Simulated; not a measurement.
# AlN: polytypes and their gaps

Polytypes differ only in how the bilayers stack. How do gap and energy follow the share h of hexagonal layers?

Calculated with an electronic-structure code, r2SCAN, PAW files of the set soft_1, cutoff 600 eV, Fermi–Dirac smearing 0.02 eV, k-mesh 13×13×13, no spin polarisation, no spin-orbit coupling in one row; meshes follow the cell at fixed spacing.

```csv
polytype,h,atoms,space group,in-plane a (Å),gap (eV),lowest empty level,energy above the first row (meV a formula unit)
3C,0,2,F-43m,3.0896,3.934,"off Γ, indirect",0.0
8H,0.25,16,P6_3mc,3.0931,4.258,"off Γ, indirect",−11.0
6H,0.3333,12,P6_3mc,3.0943,4.435,"off Γ, indirect",−14.8
15R,0.4,10,R3m,3.0953,4.464,"off Γ, indirect",−17.9
9R,0.6667,6,R3m,3.0998,4.858,at Γ,−30.6
2H,1,4,P6_3mc,3.1065,4.874,at Γ,−47.9
```

**Question.** Estimate the gap at h = 0.5, a row left out above.

The gap is fitted as a line in h, over the rows below it, so this extrapolates. Rows of larger h or with the lowest empty level of another kind are set aside; among the rest its place may still shift.

A straight line through the 4 rows: the means are 0.2458 for h and 4.2728 for the gap, Σ(Δx)² = 0.09187 and ΣΔxΔy = 0.1269, so the slope is 0.1269/0.09187 = 1.3812 and the intercept 4.2728 − (1.3812)(0.2458) = 3.9332.

The line gives 4.624 eV. The run itself gives 4.662 eV, so the estimate misses by 0.038 eV; the fitted rows themselves lie up to 0.041 eV off the law.

With the withheld row included, the lowest energy is at h = 1, and all rows lie within 47.9 meV a formula unit; the meshes differ from cell to cell, so differences of a meV or two aren't resolved. Semilocal functionals give gaps that are too small, and the error differs from valley to valley, so the order of close valleys can be wrong too.

Measured cost of this study's runs, whether or not they are used above (cell relaxation and bands, r2SCAN, AlN, cutoff 600 eV), on shared hosts:

| atoms | k-mesh | hardware | wall time |
| --- | --- | --- | --- |
| 2 | 13×13×13 | 4 threads of Arm Neoverse V1 | 7.8 s |
| 16 | 12×12×2 | 4 threads of Arm Neoverse V1 | 2.4 min |
| 12 | 12×12×3 | 4 threads of Arm Neoverse V1 | 65 s |
| 10 | 12×12×12 | 4 threads of Arm Neoverse V1 | 3.2 min |
| 8 | 12×12×4 | 4 threads of Arm Neoverse V1 | 60 s |
| 6 | 12×12×12 | 4 threads of Arm Neoverse N1 | 2.9 min |
| 4 | 12×12×7 | 4 threads of Arm Neoverse N1 | 41 s |

[Logs are printed without paths, hosts, clocks, repeated set-up lines and the standing remarks that a program may print on its own settings, such as how far it seeks lower states.]
